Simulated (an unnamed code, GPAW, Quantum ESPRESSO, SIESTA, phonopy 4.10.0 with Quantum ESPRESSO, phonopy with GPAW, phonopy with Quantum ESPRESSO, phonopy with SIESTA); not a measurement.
# CaSc3 (Pm-3m): modes at Γ in several programs

Is this structure of CaSc3 (Pm-3m) stable at the zone centre, and do the programs agree?

Main program and level: Quantum ESPRESSO 7.5; DFT LDA, plane waves, GBRV ultrasoft pseudopotentials (first level).

The structure was built from a prototype and need not be the compound's stable phase.

### 1. Starting point

It takes space group Pm-3m (No. 221, cubic). The conventional cell has a = 4.825 Å, b = 4.825 Å, c = 4.825 Å, α = 90.00°, β = 90.00°, γ = 90.00°. Ca has 12 Sc at 3.41 Å nearest. Nearest to Sc lie 4 Ca at 3.41 Å and 8 Sc at 3.41 Å. Farther neighbours are not listed.

### 2. A probe with smearing

A cheap run with smearing and empty bands tells whether the crystal has a gap, which sets the smearing width and the k meshes later on.

This step: DFT LDA, scalar-relativistic, plane waves, PAW; PAW set soft_1 (unnamed code).

input.yaml

```yaml
crystal:
  lattice:
    - [4.82487091, 0.0, 0.0]
    - [0.0, 4.82487091, 0.0]
    - [0.0, 0.0, 4.82487091]
  atoms:
    - { symbol: Ca, position: [0.0, 0.0, 0.0] }
    - { symbol: Sc, position: [0.0, 0.5, 0.5] }
    - { symbol: Sc, position: [0.5, 0.0, 0.5] }
    - { symbol: Sc, position: [0.5, 0.5, 0.0] }
kpoints:
  mp_grid: { grid: [4, 4, 4] }
hamiltonian:
  xc: lda
  pseudopotentials: { kind: paw, paw: { folder: soft_1 }, xc_functional: pbe }
scf:
  occupations: { method: gaussian, width: 0.1 }
output:
  forces: true
  stress: true
  eigenvalues: true
```

Started as:

```
$ dft run input.yaml --threads 4 --pin off --max-ram 9216MiB --backend cpu --events-out ev --progress --plain --runs-dir out
```

Numbers of over 12 decimals in the logs are rounded to 6 here.

The program printed:

```text
Engine: dft, aarch64-unknown-linux-gnu
Pseudopotentials: kind: paw
Pseudopotential: Ca, paw, valence charge 10, recommended cutoff 420 eV (normal), soft_1/Ca.paw
Pseudopotential: Sc, paw, valence charge 11, recommended cutoff 420 eV (normal), soft_1/Sc.paw
Functional definition: SPW92
  exchange = slater_x
  correlation = pw_c
Crystal: 4 atoms, lattice volume = 112.320 Å³
Basis set: ecut = 420 eV, 2205 PW (Γ)
Bands: 26, of which v1, the nominal top of the filled ones, is band 22 counted from 1 (21 counted from 0)
Symmetry: 48 space group operations
Space group: Pm-3m (ITA 221), of the structure as read, at distance tolerance 4.8e-5 Å
k-points: 10 of 64
Non-local potential: Ca, projectors of the file, l = 0: 3, l = 1: 2, l = 2: 2
Non-local potential: Sc, projectors of the file, l = 0: 3, l = 1: 2, l = 2: 3, l = 3: 1
PAW form: soft (Blöchl's): semilocal exchange-correlation on the pseudo side does not see the compensation charge
[...]
E_smearing   = -0.035964  (= −TS)
  E_closure    = 0.000000  (closes the sum)
  Σ components = -8038.612024   (vs F -8038.612024, Δ=0.00e0)
--- Forces (eV/Å), atoms counted from 1 ---
  atom   1  Ca    -0.00000000    -0.00000000    -0.00000000
  atom   2  Sc     0.00000000     0.00000000     0.00000000
  atom   3  Sc     0.00000000    -0.00000000    -0.00000000
  atom   4  Sc     0.00000000    -0.00000000     0.00000000
  max |Σ_I F_I| component: 6.09e-29 eV/Å
--- Stress (GPa, compression-positive) ---
       -4.151078       0.000000       0.000000
        0.000000      -4.151078       0.000000
        0.000000       0.000000      -4.151078
  P = ⅓ Tr σ = -4.1511 GPa (-41.511 kbar)
--- Band table (eV; the first three rows and the last of 10) ---
  k-point 0: bands = [... 18 lower, 6.4173, 6.4212, 7.2424, 7.2424, 7.2424, 9.2018, 9.2018, 9.2018]
  k-point 1: bands = [... 18 lower, 6.7245, 6.7804, 7.4116, 7.4116, 7.4575, 8.7263, 8.7263, 8.8743]
  k-point 2: bands = [... 18 lower, 7.1140, 7.3080, 7.8387, 7.8387, 7.8575, 8.0233, 8.0233, 8.3729]
  k-point 9: bands = [... 18 lower, 6.0257, 6.3065, 7.7037, 7.9529, 7.9529, 7.9529, 8.7780, 8.7780]
[key lines of the parts left out:]
SCF converged after 8 iterations
Free energy (F): -8038.612024 eV
Fermi energy:    7.633142 eV
```

The job ended after 0.62 s (4 threads of Arm Neoverse V2, shared host; peak memory 0.36 GiB; 2 s of CPU time).

Worked out from the results:

| Property | Result |
| --- | --- |
| pressure | -4.151 GPa |
| volume per atom | 28.08 Å³ |
| gap on the k-mesh | 0 eV |

No gap opens on this mesh, so smearing is kept; the start stands at -4.2 GPa.

### 3. The level's own cell, Quantum ESPRESSO LDA

A level has its own equilibrium cell, which is sought here; levels that aren't relaxed below take the first one's cell. Plane waves with GBRV ultrasoft potentials: the basis doesn't move with the atoms and converges with the cutoff.

This step: DFT LDA, plane waves, GBRV ultrasoft pseudopotentials (Quantum ESPRESSO 7.5).

relax.py

```python
import os
import numpy as np
from ase.io import read, write
from ase.calculators.espresso import Espresso, EspressoProfile
from ase.constraints import FixSymmetry
from ase.optimize import BFGS
from ase.filters import FrechetCellFilter

def calculator(label):
    return Espresso(profile=EspressoProfile(command='mpirun -n 4 pw.x -nk 4', pseudo_dir=os.path.abspath('pseudo')), directory=label,
                    pseudopotentials={'Ca': 'Ca.upf', 'Sc': 'Sc.upf'}, kpts=(10, 10, 10),
                    input_data=dict(ecutwfc=54.0, ecutrho=324.0, occupations='smearing', smearing='fd', degauss=0.00735, conv_thr=1e-10,
                                    mixing_beta=0.7, electron_maxstep=200, tprnfor=True, tstress=True, disk_io='none'))

atoms = read('POSCAR')
atoms.set_constraint(FixSymmetry(atoms, symprec=1e-3))
atoms.calc = calculator('relax')
opt = BFGS(FrechetCellFilter(atoms), trajectory='relax.traj')
if not opt.run(fmax=0.002, steps=80):
    raise RuntimeError('relaxation not converged')
print('cell', atoms.cell.cellpar().round(4), 'volume per atom', round(atoms.get_volume() / len(atoms), 4))
```

POSCAR

```
Ca Sc
 1.0000000000000000
     4.8248709099999996    0.0000000000000000    0.0000000000000000
     0.0000000000000000    4.8248709099999996    0.0000000000000000
     0.0000000000000000    0.0000000000000000    4.8248709099999996
 Ca  Sc 
   1   3
Direct
  0.0000000000000000  0.0000000000000000  0.0000000000000000
  0.0000000000000000  0.5000000000000000  0.5000000000000000
  0.5000000000000000  0.0000000000000000  0.5000000000000000
  0.5000000000000000  0.5000000000000000  0.0000000000000000
```

Started as:

```
$ python relax.py
```

The program printed:

```text
[clock times left out]
Step          Energy          fmax
BFGS:    0    -4867.615933        0.701576
BFGS:    1    -4867.636068        0.656864
BFGS:    2    -4867.770741        0.052793
BFGS:    3    -4867.771697        0.003396
BFGS:    4    -4867.771693        0.000000
cell [ 4.6508  4.6508  4.6508 90.     90.     90.    ] volume per atom 25.1493
```

Relaxation path:

```csv
step,energy less that of the first step (eV),volume (Å³)
1,0.0000,112.32
2,-0.0201,111.48
3,-0.1548,99.82
4,-0.1558,100.65
5,-0.1558,100.60
```

```csv
"conventional cell, symmetrised",before,after,change
a (Å),4.825,4.651,-3.6 %
b (Å),4.825,4.651,-3.6 %
c (Å),4.825,4.651,-3.6 %
volume (Å³/atom),28.08,25.15,-10.4 %
```

The relaxed structure:

```cif
data_structure
_symmetry_space_group_name_H-M 'P 1'
_symmetry_Int_Tables_number 1
_cell_length_a 4.6508
_cell_length_b 4.6508
_cell_length_c 4.6508
_cell_angle_alpha 90.000
_cell_angle_beta 90.000
_cell_angle_gamma 90.000
_cell_volume 100.60
loop_
_atom_site_label
_atom_site_type_symbol
_atom_site_fract_x
_atom_site_fract_y
_atom_site_fract_z
_atom_site_occupancy
Ca1 Ca 0.00000 0.00000 0.00000 1
Sc2 Sc 0.00000 0.50000 0.50000 1
Sc3 Sc 0.50000 0.00000 0.50000 1
Sc4 Sc 0.50000 0.50000 0.00000 1
```

Worked out from the results:

```
volume per atom : 25.15 Å³
```

The cutoff is raised for this step, since the stress converges more slowly than the forces and a low one would shrink the cell.

### 4. Displaced cells, Quantum ESPRESSO LDA (own cell)

At the zone centre all cells move alike, so single atoms of the unit cell are moved, by 0.03 Å along the few directions that symmetry leaves unlike.

forces.py

```python
import os
import numpy as np
from ase.io import read, write
from ase.calculators.espresso import Espresso, EspressoProfile
from glob import glob

def calculator(label):
    return Espresso(profile=EspressoProfile(command='mpirun -n 4 pw.x -nk 4', pseudo_dir=os.path.abspath('pseudo')), directory=label,
                    pseudopotentials={'Ca': 'Ca.upf', 'Sc': 'Sc.upf'}, kpts=(10, 10, 10),
                    input_data=dict(ecutwfc=40.0, ecutrho=240.0, occupations='smearing', smearing='fd', degauss=0.00735, conv_thr=1e-10,
                                    mixing_beta=0.7, electron_maxstep=200, tprnfor=True, tstress=False, disk_io='none'))

forces = []
for name in sorted(glob('POSCAR-*')):
    atoms = read(name, format='vasp')
    atoms.calc = calculator(name.replace('POSCAR', 'disp'))
    forces.append(atoms.get_forces())
    print(name, 'energy', round(atoms.get_potential_energy(), 6), 'eV  largest force', round(float(abs(forces[-1]).max()), 5), 'eV/A', flush=True)
np.save('forces.npy', np.array(forces))
```

POSCAR

```
Ca Sc
 1.0000000000000000
     4.6508074999999982    0.0000000000000000    0.0000000000000000
     0.0000000000000000    4.6508074999999982    0.0000000000000000
     0.0000000000000000    0.0000000000000000    4.6508074999999982
 Ca  Sc 
   1   3
Direct
  0.0000000000000000  0.0000000000000000  0.0000000000000000
  0.0000000000000000  0.5000000000000000  0.5000000000000000
  0.5000000000000000  0.0000000000000000  0.5000000000000000
  0.5000000000000000  0.5000000000000000  0.0000000000000000
```

displace.py

```python
import phonopy
from phonopy.interface.calculator import read_crystal_structure, write_supercells_with_displacements

cell, info = read_crystal_structure('POSCAR', interface_mode='vasp')
ph = phonopy.Phonopy(cell, supercell_matrix=[1, 1, 1], primitive_matrix='P')
ph.generate_displacements(distance=0.03)
write_supercells_with_displacements('vasp', ph.supercell, ph.supercells_with_displacements)
ph.save('phonopy_disp.yaml')
print(len(ph.supercells_with_displacements), 'displaced supercells of', len(ph.supercell), 'atoms')
```

Started as:

```
$ python displace.py
$ python forces.py
```

The program printed:

```text
POSCAR-001 energy -4867.758283 eV  largest force 0.14634 eV/A
POSCAR-002 energy -4867.75867 eV  largest force 0.09978 eV/A
```

The largest force components lie between 0.100 and 0.15 eV/Å. The forces are taken at 40 Ry, well under the cutoff of the relaxation, so they carry a larger basis error.

### 5. From forces to phonons, Quantum ESPRESSO LDA (own cell)

Forces over shifts give the constants, symmetry fills in the rest, and the drift of the forces is removed so that the acoustic modes vanish at Γ.

phonons.py

```python
import numpy as np
import phonopy

ph = phonopy.load('phonopy_disp.yaml', produce_fc=False, is_nac=False)
f = np.load('forces.npy')
ph.forces = f - f.mean(axis=1, keepdims=True)
ph.produce_force_constants()
ph.symmetrize_force_constants()
ph.run_qpoints([[0, 0, 0]])
print('THz', np.round(ph.qpoints.frequencies[0], 3))
ph.set_irreps([0, 0, 0], degeneracy_tolerance=0.05)
ph.show_irreps()
```

Started as:

```
$ python phonons.py
```

The program printed:

```text
THz [-0.     0.     0.     5.012  5.012  5.012  5.609  5.609  5.609  6.607
  6.607  6.607]

-------------------------------
  Irreducible representations
-------------------------------
q-point: [0. 0. 0.]
Point group: m-3m
Point group at q-point: m-3m

Original rotation matrices:

     1         2         3         4         5         6
 --------  --------  --------  --------  --------  --------
  1  0  0  -1  0  0   0 -1  0   0  1  0  -1  0  0   1  0  0
  0  1  0   0 -1  0   1  0  0  -1  0  0   0 -1  0   0  1  0
  0  0  1   0  0 -1   0  0  1   0  0 -1   0  0  1   0  0 -1

     7         8         9        10        11        12
 --------  --------  --------  --------  --------  --------
  0  1  0   0 -1  0   1  0  0  -1  0  0   0 -1  0   0  1  0
 -1  0  0   1  0  0   0 -1  0   0  1  0  -1  0  0   1  0  0
  0  0  1   0  0 -1   0  0 -1   0  0  1   0  0 -1   0  0  1

    13        14        15        16        17        18
 --------  --------  --------  --------  --------  --------
 -1  0  0   1  0  0   0  1  0   0 -1  0   0  0  1   0  0 -1
  0  1  0   0 -1  0   1  0  0  -1  0  0   1  0  0  -1  0  0
  0  0 -1   0  0  1   0  0 -1   0  0  1   0  1  0   0 -1  0

    19        20        21        22        23        24
 --------  --------  --------  --------  --------  --------
  0  0  1   0  0 -1   0  0  1   0  0 -1   0  0  1   0  0 -1
  0 -1  0   0  1  0  -1  0  0   1  0  0   0  1  0   0 -1  0
  1  0  0  -1  0  0   0 -1  0   0  1  0  -1  0  0   1  0  0

    25        26        27        28        29        30
 --------  --------  --------  --------  --------  --------
  0  0 -1   0  0  1   0  0 -1   0  0  1   0  0 -1   0  0  1
  1  0  0  -1  0  0   0 -1  0   0  1  0  -1  0  0   1  0  0
  0 -1  0   0  1  0  -1  0  0   1  0  0   0  1  0   0 -1  0

    31        32        33        34        35        36
 --------  --------  --------  --------  --------  --------
  0  0 -1   0  0  1   0  1  0   0 -1  0   1  0  0  -1  0  0
[...]
37        38        39        40        41        42
 --------  --------  --------  --------  --------  --------
[...]
43        44        45        46        47        48
 --------  --------  --------  --------  --------  --------
[...]
Transformation matrix:

 1.000  0.000  0.000
 0.000  1.000  0.000
 0.000  0.000  1.000

Rotation matrices after transformation matrix:

     E         i        C4        S4       C4^2       sgh
 --------  --------  --------  --------  --------  --------
[...]
C4        S4       C4^2       sgh       C2        sgd
 --------  --------  --------  --------  --------  --------
[...]
C4^2       sgh       C2        sgd       C3        S6
 --------  --------  --------  --------  --------  --------
[...]
C2        sgd       C3        S6        C4        S4
 --------  --------  --------  --------  --------  --------
[...]
C3        S6        C2        sgd       C3        S6
 --------  --------  --------  --------  --------  --------
[...]
C4        S4        C3        S6        C4        S4
 --------  --------  --------  --------  --------  --------
[...]
0  1  0   0 -1  0   0  0  1   0  0 -1   0  0  1   0  0 -1
  1  0  0  -1  0  0   1  0  0  -1  0  0   0 -1  0   0  1  0

    C3        S6        C2        sgd       C3        S6
 --------  --------  --------  --------  --------  --------
  0 -1  0   0  1  0  -1  0  0   1  0  0   0 -1  0   0  1  0
  0  0  1   0  0 -1   0  0  1   0  0 -1   0  0 -1   0  0  1
 -1  0  0   1  0  0   0  1  0   0 -1  0   1  0  0  -1  0  0

    C2        sgd       C3        S6        C4        S4
 --------  --------  --------  --------  --------  --------
 -1  0  0   1  0  0   0  1  0   0 -1  0   1  0  0  -1  0  0
  0  0 -1   0  0  1   0  0 -1   0  0  1   0  0 -1   0  0  1
  0 -1  0   0  1  0  -1  0  0   1  0  0   0  1  0   0 -1  0

Character table:

  1 (  -0.000): T1u
    ( 3,   0.0) ( 3, 180.0) ( 1,   0.0) ( 1, 180.0) ( 1, 180.0) ( 1,   0.0)
    ( 1,   0.0) ( 1, 180.0) ( 1, 180.0) ( 1,   0.0) ( 1, 180.0) ( 1,   0.0)
    ( 1, 180.0) ( 1,   0.0) ( 1, 180.0) ( 1,   0.0) ( 0,   0.0) ( 0,   0.0)
    ( 1, 180.0) ( 1,   0.0) ( 0,   0.0) ( 0,   0.0) ( 1,   0.0) ( 1, 180.0)
    ( 0,   0.0) ( 0,   0.0) ( 1, 180.0) ( 1,   0.0) ( 0,   0.0) ( 0,   0.0)
    ( 1,   0.0) ( 1, 180.0) ( 0,   0.0) ( 0,   0.0) ( 1,   0.0) ( 1, 180.0)
    ( 0,   0.0) ( 0,   0.0) ( 1, 180.0) ( 1,   0.0) ( 0,   0.0) ( 0,   0.0)
    ( 1, 180.0) ( 1,   0.0) ( 0,   0.0) ( 0,   0.0) ( 1,   0.0) ( 1, 180.0)

  4 (   5.012): T1u
    ( 3,   0.0) ( 3, 180.0) ( 1,   0.0) ( 1, 180.0) ( 1, 180.0) ( 1,   0.0)
    ( 1,   0.0) ( 1, 180.0) ( 1, 180.0) ( 1,   0.0) ( 1, 180.0) ( 1,   0.0)
    ( 1, 180.0) ( 1,   0.0) ( 1, 180.0) ( 1,   0.0) ( 0,   0.0) ( 0,   0.0)
    ( 1, 180.0) ( 1,   0.0) ( 0,   0.0) ( 0,   0.0) ( 1,   0.0) ( 1, 180.0)
    ( 0,   0.0) ( 0,   0.0) ( 1, 180.0) ( 1,   0.0) ( 0,   0.0) ( 0,   0.0)
    ( 1,   0.0) ( 1, 180.0) ( 0,   0.0) ( 0,   0.0) ( 1,   0.0) ( 1, 180.0)
    ( 0,   0.0) ( 0,   0.0) ( 1, 180.0) ( 1,   0.0) ( 0,   0.0) ( 0,   0.0)
    ( 1, 180.0) ( 1,   0.0) ( 0,   0.0) ( 0,   0.0) ( 1,   0.0) ( 1, 180.0)

  7 (   5.609): T2u
[...]
10 (   6.607): T1u
    ( 3,   0.0) ( 3, 180.0) ( 1,   0.0) ( 1, 180.0) ( 1, 180.0) ( 1,   0.0)
    ( 1,   0.0) ( 1, 180.0) ( 1, 180.0) ( 1,   0.0) ( 1, 180.0) ( 1,   0.0)
    ( 1, 180.0) ( 1,   0.0) ( 1, 180.0) ( 1,   0.0) ( 0,   0.0) ( 0,   0.0)
    ( 1, 180.0) ( 1,   0.0) ( 0,   0.0) ( 0,   0.0) ( 1,   0.0) ( 1, 180.0)
    ( 0,   0.0) ( 0,   0.0) ( 1, 180.0) ( 1,   0.0) ( 0,   0.0) ( 0,   0.0)
    ( 1,   0.0) ( 1, 180.0) ( 0,   0.0) ( 0,   0.0) ( 1,   0.0) ( 1, 180.0)
    ( 0,   0.0) ( 0,   0.0) ( 1, 180.0) ( 1,   0.0) ( 0,   0.0) ( 0,   0.0)
    ( 1, 180.0) ( 1,   0.0) ( 0,   0.0) ( 0,   0.0) ( 1,   0.0) ( 1, 180.0)
```

Worked out from the results:

* highest optical zone-centre mode (no LO-TO term): 220.4 cm⁻¹
* lowest optical zone-centre mode: 167.2 cm⁻¹

No LO-TO term; unit eigenvectors of the mass-weighted matrix. The modes at Γ (shares of kinetic energy by element, %):

```csv
mode,frequency (cm⁻¹),symmetry,Ca %,Sc %
1,0.0,T1u,23,77
2,0.0,T1u,23,77
3,0.0,T1u,23,77
4,167.2,T1u,21,79
5,167.2,T1u,21,79
6,167.2,T1u,21,79
7,187.1,T2u,0,100
8,187.1,T2u,0,100
9,187.1,T2u,0,100
10,220.4,T1u,56,44
11,220.4,T1u,56,44
12,220.4,T1u,56,44
```

Displacements in mode 5 (167.2 cm⁻¹), the largest set to 1:
```
Ca1  0.00 -0.33 -0.58
Sc2  0.00 -0.14 -0.24
Sc3  0.00  0.56 -0.24
Sc4  0.00 -0.14  1.00
```

Displacements in mode 12 (220.4 cm⁻¹), the largest set to 1:
```
Ca1  0.03 -0.35  1.00
Sc2  0.01  0.20 -0.57
Sc3 -0.02 -0.08 -0.57
Sc4 -0.02  0.20  0.24
```

The lowest optical mode at Γ lies at 167 cm⁻¹.

### 6. Relaxing the cell, GPAW LDA

A level has its own equilibrium cell, which is sought here; levels that aren't relaxed below take the first one's cell. Plane waves don't move with the atoms and converge with the cutoff; the PAW setups add fixed atomic parts.

This step: DFT LDA, scalar-relativistic, plane waves, GPAW PAW setups (GPAW 26.7.0).

relax.py

```python
import os
import numpy as np
from ase.io import read, write
from gpaw import GPAW, PW, FermiDirac
from ase.constraints import FixSymmetry
from ase.optimize import BFGS
from ase.filters import FrechetCellFilter

def calculator(label):
    return GPAW(mode=PW(650), xc='LDA', kpts={'size': (10, 10, 10), 'gamma': True}, occupations=FermiDirac(0.1),
                convergence={'forces': 1e-4, 'density': 1e-7}, maxiter=200, txt=label + '.txt')

atoms = read('POSCAR')
atoms.set_constraint(FixSymmetry(atoms, symprec=1e-3))
atoms.calc = calculator('relax')
opt = BFGS(FrechetCellFilter(atoms), trajectory='relax.traj')
if not opt.run(fmax=0.002, steps=80):
    raise RuntimeError('relaxation not converged')
print('cell', atoms.cell.cellpar().round(4), 'volume per atom', round(atoms.get_volume() / len(atoms), 4))
```

POSCAR is that of step 4.

Started as:

```
$ mpirun -n 4 gpaw python relax.py
```

The program printed:

```text
[clock times left out]
Step          Energy          fmax
BFGS:    0      -17.136621        0.034177
BFGS:    1      -17.136673        0.031634
BFGS:    2      -17.137032        0.000480
cell [ 4.6584  4.6584  4.6584 90.     90.     90.    ] volume per atom 25.2733
cell [ 4.6584  4.6584  4.6584 90.     90.     90.    ] volume per atom 25.2733
cell [ 4.6584  4.6584  4.6584 90.     90.     90.    ] volume per atom 25.2733
cell [ 4.6584  4.6584  4.6584 90.     90.     90.    ] volume per atom 25.2733
```

Hardware: 4 MPI ranks.

Step by step:

```csv
step,energy less that of the first step (eV),volume (Å³)
1,0.0000,100.60
2,-0.0001,100.63
3,-0.0004,101.09
```

```csv
"conventional cell, symmetrised",before,after,change
a (Å),4.651,4.658,+0.2 %
b (Å),4.651,4.658,+0.2 %
c (Å),4.651,4.658,+0.2 %
volume (Å³/atom),25.15,25.27,+0.5 %
```

Final coordinates:

```xyz
4
Lattice="4.6584 0.0000 0.0000 0.0000 4.6584 0.0000 0.0000 0.0000 4.6584" Properties=species:S:1:pos:R:3 pbc="T T T"
Ca    0.0000    0.0000    0.0000
Sc    0.0000    2.3292    2.3292
Sc    2.3292    0.0000    2.3292
Sc    2.3292    2.3292    0.0000
```

Worked out from the results:

```yaml
volume_per_atom: 25.27 Å³
```

Its volume is 0.5 % above that of the first level. The cutoff is raised for this step, since the stress converges more slowly than the forces and a low one would shrink the cell.

### 7. Displaced cells, GPAW LDA (own cell)

forces.py

```python
import os
import numpy as np
from ase.io import read, write
from gpaw import GPAW, PW, FermiDirac
from glob import glob
from ase.parallel import parprint, world

def calculator(label):
    return GPAW(mode=PW(500), xc='LDA', kpts={'size': (10, 10, 10), 'gamma': True}, occupations=FermiDirac(0.1),
                convergence={'forces': 1e-4, 'density': 1e-7}, maxiter=200, txt=label + '.txt')

forces = []
for name in sorted(glob('POSCAR-*')):
    atoms = read(name, format='vasp')
    atoms.calc = calculator(name.replace('POSCAR', 'disp'))
    forces.append(atoms.get_forces())
    parprint(name, 'energy', round(atoms.get_potential_energy(), 6), 'eV  largest force', round(float(abs(forces[-1]).max()), 5), 'eV/A', flush=True)
if world.rank == 0:
    np.save('forces.npy', np.array(forces))
```

POSCAR

```
Ca Sc
 1.0000000000000000
     4.6584418999999970    0.0000000000000000    0.0000000000000000
     0.0000000000000000    4.6584418999999970    0.0000000000000000
     0.0000000000000000    0.0000000000000000    4.6584418999999970
 Ca  Sc 
   1   3
Direct
  0.0000000000000000  0.0000000000000000  0.0000000000000000
  0.0000000000000000  0.5000000000000000  0.5000000000000000
  0.5000000000000000  0.0000000000000000  0.5000000000000000
  0.5000000000000000  0.5000000000000000  0.0000000000000000
```

displace.py is that of step 4.

Started as:

```
$ python displace.py
$ mpirun -n 4 gpaw python forces.py
```

The program printed:

```text
POSCAR-001 energy -16.989564 eV  largest force 0.14659 eV/A
POSCAR-002 energy -16.989909 eV  largest force 0.09933 eV/A
```

Numbers from this step:

| Property | Result |
| --- | --- |
| net force left over, by displaced cell | 0, 0 eV/Å |

The largest force components lie between 0.099 and 0.15 eV/Å.

(Continued in part 2 of 2.)

[Host names and launcher messages were left out of these logs when they were recorded.]

[Logs are printed without paths, hosts, clocks, repeated set-up lines and the standing remarks that a program may print on its own settings, such as how far it seeks lower states.]

[Hosts, paths, dates, database ids (printed as entryN), source tags and the programs' standing remarks are cut or masked in the printed files.]
